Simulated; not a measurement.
# Ba2C (hypothetical, Fm-3m): phonons against volume

Aim: how the vibrations of Ba2C (hypothetical) shift with volume, and the expansion that follows. The crystal structure is hypothetical: it was made by swapping elements on a known structure type.

Main program and level: unnamed code; DFT PBE, scalar-relativistic, plane waves, PAW.

This is a report of a sequence of runs, with most program output left out.

## 1. The structure

It takes space group Fm-3m (No. 225, cubic). Conventional cell: a = 7.825 Å, b = 7.825 Å, c = 7.825 Å, α = 90.00°, β = 90.00°, γ = 90.00°. Ba has 4 C at 3.39 Å nearest. C has 8 Ba at 3.39 Å nearest. Farther neighbours are not listed.

## 2. A first coarse run

A cheap single point shows whether the cell is a metal or an insulator and how far it is from rest; that sets the k-mesh and the occupations of what follows.

input.yaml

```yaml
crystal:
  lattice:
    - [0.0, 3.91252, 3.91252]
    - [3.91252, 0.0, 3.91252]
    - [3.91252, 3.91252, 0.0]
  atoms:
    - { symbol: Ba, position: [0.25, 0.25, 0.25] }
    - { symbol: Ba, position: [0.75, 0.75, 0.75] }
    - { symbol: C, position: [0.0, 0.0, 0.0] }
kpoints:
  mp_grid: { grid: [4, 4, 4] }
hamiltonian:
  xc: pbe
scf:
  occupations: { method: gaussian, width: 0.1 }
output:
  forces: true
  stress: true
  eigenvalues: true
```

Started as:

```bash
> dft run input.yaml --threads 4 --pin off --max-ram 8192MiB --backend cpu --events-out ev --progress --plain --runs-dir out
```

It took 4 s on 4 threads of Intel Xeon Platinum 8488C (Sapphire Rapids), shared host; peak memory 0.41 GiB; 3.3 s of CPU time.

This step gave:

* pressure: -5.310 GPa
* volume per atom: 39.93 Å³
* gap on the k-mesh: 0 eV

The start is under -5.3 GPa at this level and looks like a metal on this mesh.

## 3. Relaxation

The vibrations must be taken about the equilibrium of this functional, not about the starting cell, so the structure is relaxed.

input.yaml, the sections that differ from step 2:

```yaml
kpoints:
  mp_grid: { grid: [10, 10, 10] }
output:
  forces: true
  stress: true
  eigenvalues: true
  write_density: true
  write_potential: true
  elf: true
  volumetric_format: npy
relax:
  adjacent_minimum: "off"
  f_tol: 0.005
  max_steps: 80
  cell: { stress_tol: 0.05 }
# crystal, hamiltonian, scf: as in step 2
```

The job ended after 8.6 s (4 threads; peak memory 0.53 GiB; 30 s of CPU time).

Relaxation path:

```tsv
step	energy less that of the first step (eV)	largest force component (eV/Å)	pressure (GPa)	volume (Å³)
1	0.0000	0.0000	-5.31	119.78
2	-0.4965	0.0000	-3.88	103.11
3	-0.7241	0.0000	-0.31	88.05
4	-0.7252	0.0000	0.10	86.93
5	-0.7252	0.0000	0.00	87.20
6*	-0.7223	0.0000	-0.05	87.20
```

Relaxation steps marked * repeat the geometry before them on a plane-wave basis chosen anew for their cell, so energy and pressure can jump there.

Forces are held to the 48 operations that the run works with; a distortion that breaks them can't arise in this run.

```tsv
conventional cell, symmetrised	before	after	change
a (Å)	7.825	7.039	-10.0 %
b (Å)	7.825	7.039	-10.0 %
c (Å)	7.825	7.039	-10.0 %
volume (Å³/atom)	39.93	29.07	-27.2 %
```

Final coordinates:

```cif
data_structure
_symmetry_space_group_name_H-M 'P 1'
_symmetry_Int_Tables_number 1
_cell_length_a 4.9774
_cell_length_b 4.9774
_cell_length_c 4.9774
_cell_angle_alpha 60.000
_cell_angle_beta 60.000
_cell_angle_gamma 60.000
_cell_volume 87.20
loop_
_atom_site_label
_atom_site_type_symbol
_atom_site_fract_x
_atom_site_fract_y
_atom_site_fract_z
_atom_site_occupancy
Ba1 Ba 0.25000 0.25000 0.25000 1
Ba2 Ba 0.75000 0.75000 0.75000 1
C3 C 0.00000 0.00000 0.00000 1
```

This step gave:

- pressure: -0.04617 GPa
- volume per atom: 29.07 Å³

Valence density in the ac plane of the cell as run, not the conventional one, at fractional y = 0.000, with atoms of C within 0.2 Å of it. It is the smooth field of the valence electrons, not physical close to the nuclei.

Ten even steps from '_' (0.1 e/Å³) to '@' (1.5 e/Å³), each cell a mean:
```
@@@@++..______________..--##
****==..________________..--
::--::..______..::....____..
__....________..----::..____
______________..--==--..____
________________..----::____
______....________......____
____..::::..________________
____..--==--..______________
______::--==::..____________
..____..::--::..______......
--..______....______..::==++
##==..______________..--**@@
@@##--..______________::**@@
```
Columns run along a (5.0 Å), rows up along c (5.0 Å). Atoms in or near the plane, at fractional coordinates: C at (0.00, 0.00).

Electrostatic potential energy in the ac plane of the cell as run, not the conventional one, at fractional y = 0.000, with atoms of C within 0.2 Å of it. With pseudopotentials it is smooth inside the atoms' cores, unlike the true potential.

Ten even steps from '_' (-29 eV) to '@' (12 eV), each cell a mean:
```
____**@@@@@@%%%%%%@@@@@@%%..
==--##@@@@@@%%%%##%%@@@@@@%%
@@%%@@@@@@@@%%##****%%@@@@@@
@@@@@@@@@@@@%%##++++**%%@@@@
@@@@@@@@@@@@%%##++==++**%%@@
@@@@%%%%%%@@%%%%##++++**##%%
%%%%%%####%%%%%%%%######%%%%
%%%%##****##%%%%%%%%%%%%%%%%
@@%%##++==++##%%@@@@@@@@@@@@
@@@@%%**++==**##%%@@@@@@@@@@
@@@@@@%%**++**##%%@@@@@@@@@@
%%@@@@@@%%####%%%%@@@@@@##**
::##@@@@@@%%%%%%@@@@@@%%--__
__::%%@@@@@@%%%%@@@@@@@@==__
```
Columns run along a (5.0 Å; values clipped at the 3rd and 97th percentile), rows up along c (5.0 Å). Atoms in or near the plane, at fractional coordinates: C at (0.00, 0.00).

ELF in the ac plane of the cell as run, not the conventional one, at fractional y = 0.000, with atoms of C within 0.2 Å of it. It is the smooth field of the valence electrons, not physical close to the nuclei.

Ten even steps from '_' (0.04) to '@' (0.86), each cell a mean:
```
--**@@%%==..________--##@@##
%%%%@@%%==....----::..--##@@
%%@@@@%%==..::**####--..--##
++******--..::**@@@@##--..--
..::::::..__..++@@@@@@##::__
____......____::**@@@@##--__
__..--++==::____::++****--__
__..++%%%%**::____..::::..__
__..++%%@@@@**::____........
::..--##@@@@%%==....--======
##--..--##%%%%++..::**%%%%%%
@@##==..--++++--..::**@@@@@@
##@@##--........__::**@@%%**
..##@@##::________..++%%%%--
```
Columns run along a (5.0 Å), rows up along c (5.0 Å). Atoms in or near the plane, at fractional coordinates: C at (0.00, 0.00).

The relaxation ends with a pressure of -0.05 GPa.

## 4. A second relaxation

The relaxation is run once more from where the first one ended, as the script does after a large change of volume or of the gap, with mesh and occupations reviewed.

input.yaml, as its differences from that of step 3:

```diff
@@ -2,5 +2,5 @@
   lattice:
-    - [0.0, 3.91252, 3.91252]
-    - [3.91252, 0.0, 3.91252]
-    - [3.91252, 3.91252, 0.0]
+    - [0.0, 3.5195637383, 3.5195637383]
+    - [3.5195637383, 0.0, 3.5195637383]
+    - [3.5195637383, 3.5195637383, 0.0]
   atoms:
```

Elapsed: 2.5 s, on 4 threads; peak memory 0.48 GiB; 8.3 s of CPU time.

Little changed from the start: no atom moved by 0.005 Å and no cell edge by 0.1 %.

ELF in the ac plane of the cell as run, not the conventional one, at fractional y = 0.000, with atoms of C within 0.2 Å of it. It is the smooth field of the valence electrons, not physical close to the nuclei.

Ten even steps from '0' (0.04) to '9' (0.86), each cell a mean:
```
36984100003797
88984113321379
89984126773137
56663126997313
12221015999720
00111002699730
01354200256630
01588620012210
01589962001111
21379984113444
73137885126888
97413553126999
79731111026986
17972000015883
```
Columns run along a (5.0 Å), rows up along c (5.0 Å). Atoms in or near the plane, at fractional coordinates: C at (0.00, 0.00).

Valence density in the ac plane of the cell as run, not the conventional one, at fractional y = 0.000, with atoms of C within 0.2 Å of it. It is the smooth field of the valence electrons, not physical close to the nuclei.

Ten even steps from '_' (0.1 e/Å³) to '@' (1.5 e/Å³), each cell a mean:
```
@@@@++..______________..--##
****==..________________..--
::--::..______..::....____..
__....________..----::..____
______________..--==--..____
________________..----::____
______....________......____
____..::::..________________
____..--==--..______________
______::--==::..____________
..____..::--::..______......
--..______....______..::==++
##==..______________..--**@@
@@##--..______________::**@@
```
Columns run along a (5.0 Å), rows up along c (5.0 Å). Atoms in or near the plane, at fractional coordinates: C at (0.00, 0.00).

Electrostatic potential energy in the ac plane of the cell as run, not the conventional one, at fractional y = 0.000, with atoms of C within 0.2 Å of it. With pseudopotentials it is smooth inside the atoms' cores, unlike the true potential.

Values in eV, 14 rows by 14 columns, each cell a mean:
```
-29 -27  -4  11  12  10   8   6   7   9  11  12   4 -21
-12 -14   1  11  12  10   7   4   4   6   9  11  11   4
  9   7   9  12  12  10   6   2  -2   0   4   9  11  12
 12  12  12  12  12  10   6   0  -6  -8  -2   4   9  11
 11  11  11  11  11  10   7   2  -5 -10  -8   0   6   9
  8   8   8   8   8   8   7   5   0  -5  -6  -2   4   7
  7   6   4   3   4   5   7   7   5   2   0   2   4   6
  7   5   2  -2  -4   0   4   7   7   7   6   6   7   8
  9   7   2  -5  -9  -7   0   5   8  10  10  10  10  10
 11   9   5  -1  -8  -9  -4   4   8  11  12  12  12  12
 12  12   9   5  -1  -5  -2   3   8  11  12  12  11  11
  5  11  11   9   5   2   2   4   8  11  12   9   1  -4
-20   0  11  12   9   7   5   6   8  11  12   7 -14 -27
-29 -20   5  12  11   9   7   7   8  11  12   9 -12 -29
```
Columns run along a (5.0 Å; values clipped at the 3rd and 97th percentile), rows up along c (5.0 Å). Atoms in or near the plane, at fractional coordinates: C at (0.00, 0.00).

## 5. Relaxing to small residual forces and stress

The thresholds are tightened for a last relaxation ahead of the phonons, and where mesh or smearing change with them the cell follows.

input.yaml, the sections that differ from step 4:

```yaml
scf:
  occupations: { method: methfessel_paxton, width: 0.15 }
output:
  forces: true
  stress: true
  eigenvalues: true
relax:
  adjacent_minimum: "off"
  f_tol: 0.001
  max_steps: 60
  cell: { stress_tol: 0.01 }
# crystal, kpoints, hamiltonian: as in step 4
```

The job ended after 3.9 s (4 threads; peak memory 0.48 GiB).

Little changed from the start: no atom moved by 0.005 Å and no cell edge by 0.1 %.

Numbers from this step:

- pressure: -8.33e-4 GPa
- volume per atom: 29.02 Å³

The residual pressure is -8.3e-4 GPa, small enough for phonons.

## 6. Phonons, V/V0 1

The same q-mesh and k-mesh are kept at every volume, so that much of their error can cancel in the differences.

input.yaml

```yaml
crystal:
  lattice:
    - [0.0, 3.5176868357, 3.5176868357]
    - [3.5176868357, 0.0, 3.5176868357]
    - [3.5176868357, 3.5176868357, 0.0]
  atoms:
    - { symbol: Ba, position: [0.25, 0.25, 0.25] }
    - { symbol: Ba, position: [0.75, 0.75, 0.75] }
    - { symbol: C, position: [0.0, 0.0, 0.0] }
kpoints:
  mp_grid: { grid: [10, 10, 10] }
hamiltonian:
  xc: pbe
scf:
  occupations: { method: methfessel_paxton, width: 0.15 }
output:
  eigenvalues: true
phonons:
  method: dfpt
  qmesh: [2, 2, 2]
  temperatures: { t_max: 1000, t_step: 50 }
  qpath:
    path:
      - [[0.0, 0.0, 0.0], [0.5, 0.0, 0.5], [0.625, 0.25, 0.625]]
      - [[0.375, 0.375, 0.75], [0.0, 0.0, 0.0], [0.5, 0.5, 0.5], [0.5, 0.25, 0.75], [0.5, 0.0, 0.5]]
    npoints: 10
```

The job ended after 53 s (4 threads; peak memory 1.4 GiB).

This step gave:

```yaml
lowest_frequency_on_the_path: -36.99 cm⁻¹
point_group: m-3m
highest_frequency: 303.1 cm⁻¹
```

No LO-TO term. The phonon branches at the labelled points (cm⁻¹):

```tsv
point	branch 1	branch 2	branch 3	branch 4	branch 5	branch 6	branch 7	branch 8	branch 9
Γ	0	0	0	71	71	71	198	198	198
halfway	17	17	46	81	81	86	152	152	257
X	-37	29	29	46	46	97	97	116	303
halfway	-33	32	34	63	73	98	106	115	292
U	-22	40	44	84	86	108	109	150	264
jump to K	-22	40	44	84	86	108	109	150	264
halfway	26	64	64	68	68	87	175	179	224
Γ	0	0	0	71	71	71	198	198	198
halfway	46	46	52	72	72	77	182	182	221
L	63	63	68	77	77	85	163	163	242
halfway	38	39	66	74	94	97	132	194	228
W	-5	8	59	68	68	105	109	221	221
halfway	-30	25	45	53	80	100	113	133	282
X	-37	29	29	46	46	97	97	116	303
```

Tetrahedra on 16 16 16, mean over bins of 5 cm⁻¹. Phonon density of states against wavenumber; read off at these points:

wavenumber (cm⁻¹), phonon density of states (1/cm⁻¹/cell) and a bar:
```
      -38      0.001 
      -22      0.006 #
       -8      0.005 #
       12      0.009 ##
       28      0.070 #################
       42      0.051 ############
       58      0.067 ################
       62      0.077 ###################
       78      0.123 ##############################
       92      0.051 ############
      102      0.067 ################
      108      0.018 ####
      112      0.039 #########
      122      0.013 ###
      142      0.016 ####
      158      0.021 #####
      172      0.038 #########
      188      0.020 #####
      208      0.004 #
      222      0.014 ###
      238      0.030 #######
      252      0.010 ##
      272      0.006 #
      288      0.004 #
      302      0.000
```

Phonopy on the run's constants, 15x15x15 mesh, Gaussian sigma 2.6 cm⁻¹. The modes by wavenumber; read off at these points; values in 1/cm⁻¹/cell:

```tsv
wavenumber (cm⁻¹)	Ba	C
-40.0	4.1e-4	0
-30.0	0.00558	0
-20.0	0.00604	0
-10.0	0.00460	0
0.0	0.00317	9.1e-6
10.0	0.00599	9.1e-5
20.0	0.0343	9.8e-4
27.9	0.0640	0.00143
30.0	0.0613	0.00128
40.0	0.0520	9.8e-4
50.0	0.0538	0.00176
60.0	0.0651	0.00383
62.6	0.0676	0.00411
70.0	0.0574	0.00429
78.7	0.114	0.00702
80.0	0.113	0.00636
90.0	0.0648	0.00333
100.0	0.0469	0.00560
110.0	0.0265	0.00991
120.0	0.00273	0.0111
130.0	9.4e-4	0.0133
140.0	5.7e-4	0.0131
150.0	5.6e-4	0.0158
160.0	5.8e-4	0.0204
170.0	7.9e-4	0.0318
173.4	8.1e-4	0.0347
180.0	6.4e-4	0.0258
190.0	3.6e-4	0.0154
200.0	8.9e-5	0.00630
210.0	9.8e-5	0.00727
220.0	1.7e-4	0.0111
230.0	2.8e-4	0.0271
240.0	1.7e-4	0.0218
250.0	3.8e-5	0.00863
260.0	3.0e-5	0.00951
270.0	1.0e-5	0.00655
280.0	0	0.00348
290.0	0	0.00387
300.0	0	0.00157
310.0	0	8.7e-6
320.0	0	0
```

No LO-TO term. Modes at Γ, with each element's share of the kinetic energy:

```tsv
mode	frequency (cm⁻¹)	symmetry	Ba %	C %
1	0.0	T1u	96	4
2	0.0	T1u	96	4
3	0.0	T1u	96	4
4	71.3	T2g	100	0
5	71.3	T2g	100	0
6	71.3	T2g	100	0
7	198.3	T1u	4	96
8	198.3	T1u	4	96
9	198.3	T1u	4	96
```

Displacements in mode 4 (71.3 cm⁻¹), the largest set to 1:
```
Ba1  0.07  0.20  1.00
Ba2 -0.07 -0.20 -1.00
C3   0.00  0.00  0.00
```

Displacements in mode 8 (198.3 cm⁻¹), the largest set to 1:
```
Ba1  0.00 -0.02 -0.04
Ba2  0.00 -0.02 -0.04
C3   0.00  0.50  1.00
```

The lowest solved frequency is -37.0 cm⁻¹, so the cell is unstable here and gives no valid free energy.

## 7. A cell at another volume, V/V0 1.015

Symmetry fixes every atom, so a single point at the scaled cell gives the energy and pressure of this member.

The cell differs from the one that the last finished run ended in (a 4.975 → 5.000 Å, b 4.975 → 5.000 Å, c 4.975 → 5.000 Å).

input.yaml, the sections that differ from step 6:

```yaml
crystal:
  lattice:
    - [0.0, 3.5351880533, 3.5351880533]
    - [3.5351880533, 0.0, 3.5351880533]
    - [3.5351880533, 3.5351880533, 0.0]
  atoms:
    - { symbol: Ba, position: [0.25, 0.25, 0.25] }
    - { symbol: Ba, position: [0.75, 0.75, 0.75] }
    - { symbol: C, position: [0.0, 0.0, 0.0] }
output:
  forces: true
  stress: true
  eigenvalues: true
# kpoints, hamiltonian, scf: as in step 6
# phonons: removed
```

The job ended after 1.2 s (4 threads; peak memory 0.45 GiB).

Numbers from this step:

| Quantity | Value |
| --- | --- |
| pressure | -0.4839 GPa |
| volume per atom | 29.45 Å³ |

The run ends at a pressure of -0.48 GPa.

## 8. Lattice dynamics at this volume, V/V0 1.015

Phonons at this volume give one point of F(V, T); meshes stay fixed along the series.

input.yaml, the sections that differ from step 7:

```yaml
output:
  eigenvalues: true
phonons:
  method: dfpt
  qmesh: [2, 2, 2]
  temperatures: { t_max: 1000, t_step: 50 }
  qpath:
    path:
      - [[0.0, 0.0, 0.0], [0.5, 0.0, 0.5], [0.625, 0.25, 0.625]]
      - [[0.375, 0.375, 0.75], [0.0, 0.0, 0.0], [0.5, 0.5, 0.5], [0.5, 0.25, 0.75], [0.5, 0.0, 0.5]]
    npoints: 10
# crystal, kpoints, hamiltonian, scf: as in step 7
```

Wall time 58 s (4 threads); peak memory 1.4 GiB.

No LO-TO term. The phonon branches at the labelled points (cm⁻¹):

```tsv
point	branch 1	branch 2	branch 3	branch 4	branch 5	branch 6	branch 7	branch 8	branch 9
Γ	0	0	0	71	71	71	190	190	190
halfway	14	14	45	79	79	84	143	143	249
X	-38	-8	-8	26	26	98	98	114	296
halfway	-34	30	32	42	58	98	104	113	285
U	-24	39	43	76	81	104	107	143	256
jump to K	-24	39	43	76	81	104	107	143	256
halfway	25	63	64	66	66	86	167	170	216
Γ	0	0	0	71	71	71	190	190	190
halfway	46	46	50	71	71	75	173	173	213
L	63	63	65	76	76	84	155	155	234
halfway	36	38	64	72	90	96	125	187	221
W	-12	-5	36	66	66	103	109	214	214
halfway	-31	23	25	43	75	100	112	126	274
X	-38	-8	-8	26	26	98	98	114	296
```

The lowest solved frequency is -37.9 cm⁻¹, so the cell is unstable here and gives no valid free energy. The highest zone-centre mode (no LO–TO term) moved by -4.4 % for a volume change of +1.5 %.

## 9. A cell at another volume, V/V0 0.985

The cell differs from the one that the last finished run ended in (a 5.000 → 4.950 Å, b 5.000 → 4.950 Å, c 5.000 → 4.950 Å).

input.yaml, the sections that differ from step 8:

```yaml
crystal:
  lattice:
    - [0.0, 3.5000097191, 3.5000097191]
    - [3.5000097191, 0.0, 3.5000097191]
    - [3.5000097191, 3.5000097191, 0.0]
  atoms:
    - { symbol: Ba, position: [0.25, 0.25, 0.25] }
    - { symbol: Ba, position: [0.75, 0.75, 0.75] }
    - { symbol: C, position: [0.0, 0.0, 0.0] }
output:
  forces: true
  stress: true
  eigenvalues: true
# kpoints, hamiltonian, scf: as in step 8
# phonons: removed
```

Run time: 1.1 s. Hardware: 4 threads; peak memory 0.44 GiB; 3.6 s of CPU time.

The run ends at a pressure of 0.52 GPa.

## 10. Phonons, V/V0 0.985

input.yaml, the sections that differ from step 9:

```yaml
output:
  eigenvalues: true
phonons:
  method: dfpt
  qmesh: [2, 2, 2]
  temperatures: { t_max: 1000, t_step: 50 }
  qpath:
    path:
      - [[0.0, 0.0, 0.0], [0.5, 0.0, 0.5], [0.625, 0.25, 0.625]]
      - [[0.375, 0.375, 0.75], [0.0, 0.0, 0.0], [0.5, 0.5, 0.5], [0.5, 0.25, 0.75], [0.5, 0.0, 0.5]]
    npoints: 10
# crystal, kpoints, hamiltonian, scf: as in step 9
```

The job ended after 52 s (4 threads; peak memory 1.4 GiB).

No LO-TO term. The phonon branches at the labelled points (cm⁻¹):

```tsv
point	branch 1	branch 2	branch 3	branch 4	branch 5	branch 6	branch 7	branch 8	branch 9
Γ	0	0	0	72	72	72	207	207	207
halfway	19	19	48	83	83	87	160	160	265
X	-36	31	31	67	67	96	96	117	311
halfway	-32	34	36	78	84	98	109	116	300
U	-20	42	46	88	89	112	115	157	271
jump to K	-20	42	46	88	89	112	115	157	271
halfway	27	65	65	70	70	88	184	187	232
Γ	0	0	0	72	72	72	207	207	207
halfway	47	47	54	73	73	78	190	190	229
L	63	63	70	78	78	86	171	171	250
halfway	40	40	67	76	97	98	141	202	236
W	9	12	69	69	76	106	109	228	228
halfway	-29	28	46	72	84	100	115	140	289
X	-36	31	31	67	67	96	96	117	311
```

The lowest solved frequency is -36.0 cm⁻¹, so the cell is unstable here and gives no valid free energy. The highest zone-centre mode (no LO–TO term) moved by +4.4 % for a volume change of -1.5 %.

## 11. Single point at a scaled cell, V/V0 1.03

The cell differs from the one that the last finished run ended in (a 4.950 → 5.024 Å, b 4.950 → 5.024 Å, c 4.950 → 5.024 Å).

input.yaml, the sections that differ from step 10:

```yaml
crystal:
  lattice:
    - [0.0, 3.5525176834, 3.5525176834]
    - [3.5525176834, 0.0, 3.5525176834]
    - [3.5525176834, 3.5525176834, 0.0]
  atoms:
    - { symbol: Ba, position: [0.25, 0.25, 0.25] }
    - { symbol: Ba, position: [0.75, 0.75, 0.75] }
    - { symbol: C, position: [0.0, 0.0, 0.0] }
output:
  forces: true
  stress: true
  eigenvalues: true
# kpoints, hamiltonian, scf: as in step 10
# phonons: removed
```

The job ended after 1.1 s (4 threads; peak memory 0.45 GiB).

The run ends at a pressure of -0.93 GPa.

(Part 1 of 2 ends here.)

[Logs are printed without paths, hosts, clocks, repeated set-up lines and the standing remarks that a program may print on its own settings, such as how far it seeks lower states.]

[Hosts, paths, dates, database ids (printed as entryN), source tags and the programs' standing remarks are cut or masked in the printed files.]

[A step with changed settings may run another functional than the one named; its input shows which.]


